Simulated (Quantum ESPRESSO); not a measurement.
# Band extrema and thermoelectric coefficients of ZrC (invented, zincblende type), part 4 of 6

How do electrons and holes move in ZrC (invented, zincblende type)? Find the band edges, their curvature and the transport coefficients against doping.

Quantum ESPRESSO 7.5; DFT PBE, scalar-relativistic, plane waves, PseudoDojo stringent norm-conserving pseudopotentials.

So far, gap on the ground-state mesh (eV): step 2 (a first look on a coarse mesh) 0.588; step 3 (relaxing the structure) 0.490. The relaxed cell has a = 5.092 Å (conventional setting).

## (5) Bands over the whole zone

A mesh of 22×22×22 points at fixed density shows where the extrema lie and feeds the interpolation.

File nscf.in:

```
&control
  verbosity = 'high'
   calculation = 'nscf'
   prefix = 'x'
   outdir = './tmp'
   pseudo_dir = './pseudo'
/
&system
  nbnd = 16
   ibrav = 0
   nat = 2
   ntyp = 2
   ecutwfc = 82.0
   occupations = 'fixed'
/
&electrons
  diago_full_acc = .true.
  diago_thr_init = 1.0d-9
   conv_thr = 1.0d-12
   mixing_beta = 0.7
   electron_maxstep = 100
/
ATOMIC_SPECIES
 Zr     91.2240  Zr.upf
 C      12.0110  C.upf
CELL_PARAMETERS angstrom
     0.000000000    2.545836114    2.545836114
     2.545836114    0.000000000    2.545836114
     2.545836114    2.545836114    0.000000000
ATOMIC_POSITIONS crystal
 Zr     0.000000000   0.000000000   0.000000000
 C      0.250000000   0.250000000   0.250000000
K_POINTS automatic
 22 22 22 0 0 0
```

Run with:

```sh
$ OMP_NUM_THREADS=1 mpirun -n 4 pw.x -nk 4 -in nscf.in > nscf.out
```

The log of the run:

```text
[banner, memory and clock lines left out]
Program PWSCF v.7.5

     Atomic positions and unit cell read from directory:
     ./tmp/x.save/

     Message from routine setup:
     using ibrav=0 with symmetry is DISCOURAGED, use correct ibrav instead

     G-vector sticks info

     bravais-lattice index     =            0
     lattice parameter (alat)  =       6.8037  a.u.
     unit-cell volume          =     222.6988 (a.u.)^3
     number of atoms/cell      =            2
     number of atomic types    =            2
     number of electrons       =        16.00
     number of Kohn-Sham states=           16
     kinetic-energy cutoff     =      82.0000  Ry
     charge density cutoff     =     328.0000  Ry
     Exchange-correlation= PBE
                           (   1   4   3   4   0   0   0)

     celldm(1)=   6.803687  celldm(2)=   0.000000  celldm(3)=   0.000000
     celldm(4)=   0.000000  celldm(5)=   0.000000  celldm(6)=   0.000000

     crystal axes: (cart. coord. in units of alat)
               a(1) = (   0.000000   0.707107   0.707107 )
               a(2) = (   0.707107   0.000000   0.707107 )
               a(3) = (   0.707107   0.707107   0.000000 )

     reciprocal axes: (cart. coord. in units 2 pi/alat)
               b(1) = ( -0.707107  0.707107  0.707107 )
               b(2) = (  0.707107 -0.707107  0.707107 )
               b(3) = (  0.707107  0.707107 -0.707107 )

     PseudoPot. # 1 for Zr read from file:
     ./pseudo/Zr.upf
     Pseudo is Norm-conserving + core correction, Zval = 12.0
     Using radial grid of 1622 points,  6 beta functions with:
                l(1) =   0
                l(2) =   0
                l(3) =   1
                l(4) =   1
                l(5) =   2
                l(6) =   2

     PseudoPot. # 2 for C  read from file:
     ./pseudo/C.upf
     Pseudo is Norm-conserving + core correction, Zval =  4.0
     Using radial grid of 1248 points,  4 beta functions with:
                l(1) =   0
                l(2) =   0
                l(3) =   1
                l(4) =   1

     atomic species   valence    mass     pseudopotential
     Zr               12.00    91.22400     Zr( 1.00)
     C                 4.00    12.01100     C ( 1.00)

     24 Sym. Ops. (no inversion) found

   Cartesian axes

     site n.     atom                  positions (alat units)
         1        Zr     tau(   1) = (   0.0000000   0.0000000   0.0000000  )
         2        C      tau(   2) = (   0.3535534   0.3535534   0.3535534  )

   Crystallographic axes

     site n.     atom                  positions (cryst. coord.)
         1        Zr     tau(   1) = (  0.0000000  0.0000000  0.0000000  )
         2        C      tau(   2) = (  0.2500000  0.2500000  0.2500000  )

     number of k points=   328
                       cart. coord. in units 2pi/alat
        k(    1) = (   0.0000000   0.0000000   0.0000000), wk =   0.0001878
        k(    2) = (   0.0321412   0.0321412  -0.0321412), wk =   0.0015026
        k(    3) = (   0.0642824   0.0642824  -0.0642824), wk =   0.0015026
        k(    4) = (   0.0964237   0.0964237  -0.0964237), wk =   0.0015026
        k(    5) = (   0.1285649   0.1285649  -0.1285649), wk =   0.0015026
        k(    6) = (   0.1607061   0.1607061  -0.1607061), wk =   0.0015026
        [...]

                       cryst. coord.
        k(    1) = (   0.0000000   0.0000000   0.0000000), wk =   0.0001878
        k(    2) = (  -0.0000000  -0.0000000   0.0454545), wk =   0.0015026
        k(    3) = (  -0.0000000  -0.0000000   0.0909091), wk =   0.0015026
        k(    4) = (  -0.0000000  -0.0000000   0.1363636), wk =   0.0015026
        k(    5) = (  -0.0000000  -0.0000000   0.1818182), wk =   0.0015026
        k(    6) = (  -0.0000000  -0.0000000   0.2272727), wk =   0.0015026
        [...]

     Dense  grid:    22227 G-vectors     FFT dimensions: (  40,  40,  40)

     Dynamical RAM for                 wfc:       0.68 MB

     Dynamical RAM for     wfc (w. buffer):       0.68 MB

     Dynamical RAM for           str. fact:       0.68 MB

     Dynamical RAM for           local pot:       0.00 MB

     Dynamical RAM for          nlocal pot:       1.11 MB

     Dynamical RAM for                qrad:       2.91 MB

     Dynamical RAM for          rho,v,vnew:       2.48 MB

     Dynamical RAM for           G-vectors:       1.44 MB

     Dynamical RAM for          h,s,v(r/c):       0.05 MB

     Dynamical RAM for          <psi|beta>:       0.01 MB

     Dynamical RAM for                 psi:       1.36 MB

     Dynamical RAM for                hpsi:       1.36 MB

     Dynamical RAM for      wfcinit/wfcrot:       1.37 MB

     The potential is recalculated from file :
     ./tmp/x.save/charge-density

     Starting wfcs are   14 randomized atomic wfcs +    2 random wfcs

     Band Structure Calculation
     Davidson diagonalization with overlap

     Computing kpt #:     1  of    82 on this pool

     Computing kpt #:     2  of    82 on this pool

     Computing kpt #:     3  of    82 on this pool

     Computing kpt #:     4  of    82 on this pool

     Computing kpt #:     5  of    82 on this pool

     Computing kpt #:     6  of    82 on this pool

     Computing kpt #:     7  of    82 on this pool

     Computing kpt #:     8  of    82 on this pool

     Computing kpt #:     9  of    82 on this pool

     Computing kpt #:    10  of    82 on this pool

     Computing kpt #:    11  of    82 on this pool

     Computing kpt #:    12  of    82 on this pool

     Computing kpt #:    13  of    82 on this pool

     Computing kpt #:    14  of    82 on this pool

     Computing kpt #:    15  of    82 on this pool

     Computing kpt #:    16  of    82 on this pool

[...]
Computing kpt #:    75  of    82 on this pool

     Computing kpt #:    76  of    82 on this pool

     Computing kpt #:    77  of    82 on this pool

     Computing kpt #:    78  of    82 on this pool

     Computing kpt #:    79  of    82 on this pool

     Computing kpt #:    80  of    82 on this pool

     Computing kpt #:    81  of    82 on this pool

     Computing kpt #:    82  of    82 on this pool

     ethr =  1.00E-09,  avg # of iterations = 28.0

     End of band structure calculation

          k = 0.0000 0.0000 0.0000 (  2741 PWs)   bands (ev):

   -37.2124 -15.1251 -15.1251 -15.1251   0.9327   8.4998   8.4998   8.4998
    13.8380  13.8380  14.1403  19.1778  19.1778  19.1778  25.0067  25.0067

          k = 0.0321 0.0321-0.0321 (  2737 PWs)   bands (ev):

   -37.2116 -15.1341 -15.1264 -15.1264   0.9611   8.4617   8.5171   8.5171
    13.8125  13.8125  14.2366  19.1188  19.2154  19.2154  24.5956  25.0032

          k = 0.0643 0.0643-0.0643 (  2761 PWs)   bands (ev):

   -37.2094 -15.1603 -15.1299 -15.1299   1.0436   8.3614   8.5668   8.5668
    13.7460  13.7460  14.5058  18.9605  19.3084  19.3084  23.7788  25.0013

          k = 0.0964 0.0964-0.0964 (  2773 PWs)   bands (ev):

   -37.2059 -15.2012 -15.1355 -15.1355   1.1724   8.2323   8.6427   8.6427
    13.6646  13.6646  14.8919  18.7529  19.4040  19.4040  22.8339  25.0263

     [... levels at further points cut ...]
          k =-0.7071 0.3214-0.0000 (  2786 PWs)   bands (ev):

   -37.1616 -15.4532 -15.3647 -15.2808   2.6168   8.1234   9.4799  10.7263
    11.2914  13.8153  15.3390  16.5357  18.1264  23.0031  23.1641  23.7876

     highest occupied, lowest unoccupied level (ev):    10.7812   11.2658

     XML data file, pseudopotentials, collected wavefunctions
```

It took 24 s on 4 MPI ranks of Arm Neoverse V2, shared host; peak memory 0.08 GiB.

Numbers from this step:

```yaml
gap_on_the_band_mesh: 0.4846 eV
```

## (6) Bands along a path

The levels are followed along a path through the zone.

A path through the symmetry points, for the eye.

bands.in, as its differences from nscf.in of step 5:

```diff
@@ -2,3 +2,3 @@
   verbosity = 'high'
-   calculation = 'nscf'
+   calculation = 'bands'
    prefix = 'x'
@@ -32,3 +32,12 @@
  C      0.250000000   0.250000000   0.250000000
-K_POINTS automatic
- 22 22 22 0 0 0
+K_POINTS crystal
+ 50
+   0.000000000  0.000000000  0.000000000 1
+  -0.062500000 -0.062500000  0.000000000 1
+  -0.125000000 -0.125000000  0.000000000 1
+  -0.187500000 -0.187500000  0.000000000 1
+  -0.250000000 -0.250000000  0.000000000 1
+  -0.312500000 -0.312500000  0.000000000 1
+  -0.375000000 -0.375000000  0.000000000 1
+  -0.437500000 -0.437500000  0.000000000 1
+      [... 42 more points cut here ...]
```

Run with:

```sh
$ OMP_NUM_THREADS=1 mpirun -n 4 pw.x -nk 4 -in bands.in > bands.out
```

The log of the run:

```text
[banner, memory and clock lines left out]
Program PWSCF v.7.5

     Atomic positions and unit cell read from directory:
     ./tmp/x.save/

     Message from routine setup:
     using ibrav=0 with symmetry is DISCOURAGED, use correct ibrav instead

     G-vector sticks info

     bravais-lattice index     =            0
     lattice parameter (alat)  =       6.8037  a.u.
     unit-cell volume          =     222.6988 (a.u.)^3
     number of atoms/cell      =            2
     number of atomic types    =            2
     number of electrons       =        16.00
     number of Kohn-Sham states=           16
     kinetic-energy cutoff     =      82.0000  Ry
     charge density cutoff     =     328.0000  Ry
     Exchange-correlation= PBE
                           (   1   4   3   4   0   0   0)

     celldm(1)=   6.803687  celldm(2)=   0.000000  celldm(3)=   0.000000
     celldm(4)=   0.000000  celldm(5)=   0.000000  celldm(6)=   0.000000

     crystal axes: (cart. coord. in units of alat)
               a(1) = (   0.000000   0.707107   0.707107 )
               a(2) = (   0.707107   0.000000   0.707107 )
               a(3) = (   0.707107   0.707107   0.000000 )

     reciprocal axes: (cart. coord. in units 2 pi/alat)
               b(1) = ( -0.707107  0.707107  0.707107 )
               b(2) = (  0.707107 -0.707107  0.707107 )
               b(3) = (  0.707107  0.707107 -0.707107 )

     PseudoPot. # 1 for Zr read from file:
     ./pseudo/Zr.upf
     Pseudo is Norm-conserving + core correction, Zval = 12.0
     Using radial grid of 1622 points,  6 beta functions with:
                l(1) =   0
                l(2) =   0
                l(3) =   1
                l(4) =   1
                l(5) =   2
                l(6) =   2

     PseudoPot. # 2 for C  read from file:
     ./pseudo/C.upf
     Pseudo is Norm-conserving + core correction, Zval =  4.0
     Using radial grid of 1248 points,  4 beta functions with:
                l(1) =   0
                l(2) =   0
                l(3) =   1
                l(4) =   1

     atomic species   valence    mass     pseudopotential
     Zr               12.00    91.22400     Zr( 1.00)
     C                 4.00    12.01100     C ( 1.00)

     24 Sym. Ops. (no inversion) found

   Cartesian axes

     site n.     atom                  positions (alat units)
         1        Zr     tau(   1) = (   0.0000000   0.0000000   0.0000000  )
         2        C      tau(   2) = (   0.3535534   0.3535534   0.3535534  )

   Crystallographic axes

     site n.     atom                  positions (cryst. coord.)
         1        Zr     tau(   1) = (  0.0000000  0.0000000  0.0000000  )
         2        C      tau(   2) = (  0.2500000  0.2500000  0.2500000  )

     number of k points=    50
                       cart. coord. in units 2pi/alat
        k(    1) = (   0.0000000   0.0000000   0.0000000), wk =   0.0400000
        k(    2) = (   0.0000000   0.0000000  -0.0883883), wk =   0.0400000
        k(    3) = (   0.0000000   0.0000000  -0.1767767), wk =   0.0400000
        k(    4) = (   0.0000000  -0.0000000  -0.2651650), wk =   0.0400000
        k(    5) = (   0.0000000   0.0000000  -0.3535534), wk =   0.0400000
        k(    6) = (  -0.0000000   0.0000000  -0.4419417), wk =   0.0400000
        [...]

                       cryst. coord.
        k(    1) = (   0.0000000   0.0000000   0.0000000), wk =   0.0400000
        k(    2) = (  -0.0625000  -0.0625000   0.0000000), wk =   0.0400000
        k(    3) = (  -0.1250000  -0.1250000   0.0000000), wk =   0.0400000
        k(    4) = (  -0.1875000  -0.1875000   0.0000000), wk =   0.0400000
        k(    5) = (  -0.2500000  -0.2500000   0.0000000), wk =   0.0400000
        k(    6) = (  -0.3125000  -0.3125000   0.0000000), wk =   0.0400000
        [...]

     Dense  grid:    22227 G-vectors     FFT dimensions: (  40,  40,  40)

     Dynamical RAM for                 wfc:       0.68 MB

     Dynamical RAM for     wfc (w. buffer):       0.68 MB

     Dynamical RAM for           str. fact:       0.68 MB

     Dynamical RAM for           local pot:       0.00 MB

     Dynamical RAM for          nlocal pot:       1.11 MB

     Dynamical RAM for                qrad:       2.91 MB

     Dynamical RAM for          rho,v,vnew:       2.48 MB

     Dynamical RAM for           G-vectors:       1.44 MB

     Dynamical RAM for          h,s,v(r/c):       0.05 MB

     Dynamical RAM for          <psi|beta>:       0.01 MB

     Dynamical RAM for                 psi:       1.36 MB

     Dynamical RAM for                hpsi:       1.36 MB

     Dynamical RAM for      wfcinit/wfcrot:       1.37 MB

     The potential is recalculated from file :
     ./tmp/x.save/charge-density

     Starting wfcs are   14 randomized atomic wfcs +    2 random wfcs

     Band Structure Calculation
     Davidson diagonalization with overlap

     Computing kpt #:     1  of    13 on this pool

     Computing kpt #:     2  of    13 on this pool

     Computing kpt #:     3  of    13 on this pool

     Computing kpt #:     4  of    13 on this pool

     Computing kpt #:     5  of    13 on this pool

     Computing kpt #:     6  of    13 on this pool

     Computing kpt #:     7  of    13 on this pool

     Computing kpt #:     8  of    13 on this pool

     Computing kpt #:     9  of    13 on this pool

     Computing kpt #:    10  of    13 on this pool

     Computing kpt #:    11  of    13 on this pool

     Computing kpt #:    12  of    13 on this pool

     Computing kpt #:    13  of    13 on this pool

     ethr =  1.00E-09,  avg # of iterations = 26.4

     End of band structure calculation

          k = 0.0000 0.0000 0.0000 (  2741 PWs)   bands (ev):

   -37.2124 -15.1251 -15.1251 -15.1251   0.9327   8.4998   8.4998   8.4998
    13.8380  13.8380  14.1403  19.1778  19.1778  19.1778  25.0067  25.0067

          k = 0.0000 0.0000-0.0884 (  2753 PWs)   bands (ev):

   -37.2105 -15.1421 -15.1310 -15.1310   1.0038   8.3811   8.5569   8.5569
    13.6645  13.8820  14.3820  19.1841  19.1841  19.1979  24.5057  24.7775

          k = 0.0000 0.0000-0.1768 (  2766 PWs)   bands (ev):

   -37.2050 -15.1896 -15.1477 -15.1477   1.2051   8.0920   8.7267   8.7267
    13.2071  14.0101  15.0350  19.1449  19.1449  19.2246  23.8384  24.3015

          k = 0.0000-0.0000-0.2652 (  2778 PWs)   bands (ev):

   -37.1968 -15.2593 -15.1725 -15.1725   1.5017   7.7590   9.0031   9.0031
    12.6176  14.2106  15.9300  18.9061  18.9061  19.1564  23.3694  23.9848

     [... levels at further points cut ...]
          k = 0.0000 0.0000-0.7071 (  2778 PWs)   bands (ev):

   -37.1617 -15.5375 -15.2772 -15.2772   2.5908   7.1444  10.7812  10.7812
    11.4183  15.2257  15.3872  15.9451  15.9451  22.9546  23.3089  25.2715

     XML data file, pseudopotentials, collected wavefunctions
```

It took 4.4 s on 4 MPI ranks; peak memory 0.09 GiB.

The electronic bands at the labelled points (eV, zero at the Fermi or highest occupied level of the dense run; v1 is the highest filled band, c1 the lowest empty one):

| point | v3 | v2 | v1 | c1 | c2 | c3 | c4 |
| --- | --- | --- | --- | --- | --- | --- | --- |
| Γ | -2.28 | -2.28 | -2.28 | 3.06 | 3.06 | 3.36 | 8.40 |
| halfway | -3.30 | -1.41 | -1.41 | 1.27 | 3.68 | 6.00 | 7.57 |
| X | -3.64 | 0.00 | 0.00 | 0.64 | 4.44 | 4.61 | 5.16 |
| halfway | -3.45 | -0.16 | -0.10 | 0.55 | 4.07 | 4.08 | 5.63 |
| U | -2.97 | -0.60 | -0.55 | 0.61 | 3.45 | 4.21 | 6.46 |
| jump to K | -2.97 | -0.60 | -0.55 | 0.61 | 3.45 | 4.21 | 6.46 |
| halfway | -2.79 | -1.84 | -1.71 | 2.25 | 3.43 | 4.82 | 7.31 |
| Γ | -2.28 | -2.28 | -2.28 | 3.06 | 3.06 | 3.36 | 8.40 |
| halfway | -2.77 | -1.90 | -1.90 | 2.82 | 2.82 | 4.91 | 7.73 |
| L | -2.32 | -1.69 | -1.69 | 3.68 | 3.74 | 3.74 | 6.58 |
| halfway | -2.31 | -1.90 | -0.98 | 1.89 | 3.39 | 4.07 | 6.81 |
| W | -2.62 | -1.35 | -0.06 | 0.51 | 3.02 | 4.56 | 5.77 |
| halfway | -3.26 | -0.53 | -0.02 | 0.56 | 3.44 | 4.53 | 5.46 |
| X | -3.64 | 0.00 | 0.00 | 0.64 | 4.44 | 4.61 | 5.16 |

The electronic bands as a text plot (rows in eV, shown from -3.6 to 5.2 only):

```
    5.0 |    +     +++          +++         +
    4.6 |            +     +++             + ++          ++++++++
    4.2 |  ++     +++ ++ ++        ++          +      +++       +
    3.9 |       ++      +     ++         ++     ++++++         +
    3.5 |++  +++         ++   +++    ++++       +++++++      ++
    3.1 |++++              +     ++++++++    +++    +  ++++++
    2.8 | +                        +++   ++++
    2.4 |  ++               +++++++                  +
    2.0 |                                             +
    1.7 |    +
    1.3 |     ++           +                           +
    0.9 |       ++                                      +
    0.6 |         +++++++++                              ++++++++
    0.2 |
   -0.2 |          ******                               *********
   -0.5 |         *      **                            *     *
   -0.9 |       **         *                          *     *
   -1.3 |     **           ***                       *    **
   -1.6 |    *                ***            ********  ***
   -2.0 |  **               *********    ****       ***
   -2.4 |**                 ****     ******     *********
   -2.7 |  **              *    *****      *****         ****
   -3.1 |    *           **                                  *
   -3.5 |     ***********                                     ***
         Γ           X  U|K            Γ         L        W     X
```

The path shows an indirect gap of 0.48 eV (valence top at X, conduction bottom between X and U). The least direct gap is 0.57 eV.

(Part 4 of 6 ends here.)

[Launcher and loader lines and one remark on files are left out of these logs.]

[Logs are printed without paths, hosts, clocks, repeated set-up lines and the standing remarks that a program may print on its own settings, such as how far it seeks lower states.]

[Hosts, paths, dates, database ids (printed as entryN), source tags and the programs' standing remarks are cut or masked in the printed files.]
